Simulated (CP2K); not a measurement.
Consider tetrahydrothiophene at its PBE geometry (Å).

```xyz
13

C     0.5547   -0.8541   -0.2452
C    -0.8670   -0.5405    0.2313
C    -1.1609    0.8980   -0.2060
S     0.4102    1.8313    0.0183
C     1.4317    0.3128    0.2177
H     0.9252   -1.8114    0.1496
H     0.5709   -0.9184   -1.3436
H    -1.6088   -1.2407   -0.1798
H    -0.9135   -0.6122    1.3284
H    -1.4589    0.9405   -1.2627
H    -1.9450    1.3727    0.3960
H     1.7149    0.2035    1.2739
H     2.3465    0.4185   -0.3779
```

Method: CP2K XAS_TDP, all-electron GAPW, PBEh(45%), aug-cc-pVDZ, TDA, GW2X-corrected core level, no relativity.

Where do the C K-edge lines lie, and how strong are they?

Leading lines: C1 289.87 eV and C3 289.39 eV. The leading line of an atom is its first one with 35 % of the strongest within 2.5 eV of its lowest line over the strength cut. Core ionisation energies at this level: C1 292.01 and C3 292.16 eV.

The first six lines of each atom with a strength over 0.0015:

| atom | energy (eV) | states | strength, one atom | above the computed threshold |
| --- | --- | --- | --- | --- |
| C1 (bonded to 2 C and 2 H), 2 alike | 289.87 | 1 | 0.0090 |  |
|  | 290.38 | 1 | 0.0180 |  |
|  | 290.70 | 1 | 0.0086 |  |
|  | 291.11 | 1 | 0.0020 |  |
|  | 291.31 | 1 | 0.0026 |  |
|  | 291.58 | 1 | 0.0042 |  |
| C3 (bonded to C, S and 2 H), 2 alike | 289.39 | 1 | 0.0429 |  |
|  | 290.14 | 1 | 0.0120 |  |
|  | 290.62 | 1 | 0.0183 |  |
|  | 290.94 | 1 | 0.0029 |  |
|  | 291.81 | 1 | 0.0047 |  |
|  | 291.98 | 1 | 0.0022 |  |

Lines are vertical, at one geometry, with no vibrational structure. GW2X ionisation energies and lines can be off by 1 to 2 eV either way, and a good line position may hide errors that cancel. These values hold no scalar relativity, about 0.1 eV for C 1s. Rydberg lines, and the discretised continuum above threshold, depend on the basis and the box.

The run (CP2K, core-level spectrum, PBEh(45%), all-electron, C4H8S, 13 atoms, basis aug-cc-pVDZ) took 34 s on 2 threads of Arm Neoverse V1, shared host.

[Banner, clock and machine lines of the logs are left out without a mark of their own.]

[Logs are printed without paths, hosts, clocks, repeated set-up lines and the standing remarks that a program may print on its own settings, such as how far it seeks lower states.]

[Hosts, paths, dates, database ids (printed as entryN), source tags and the programs' standing remarks are cut or masked in the printed files.]
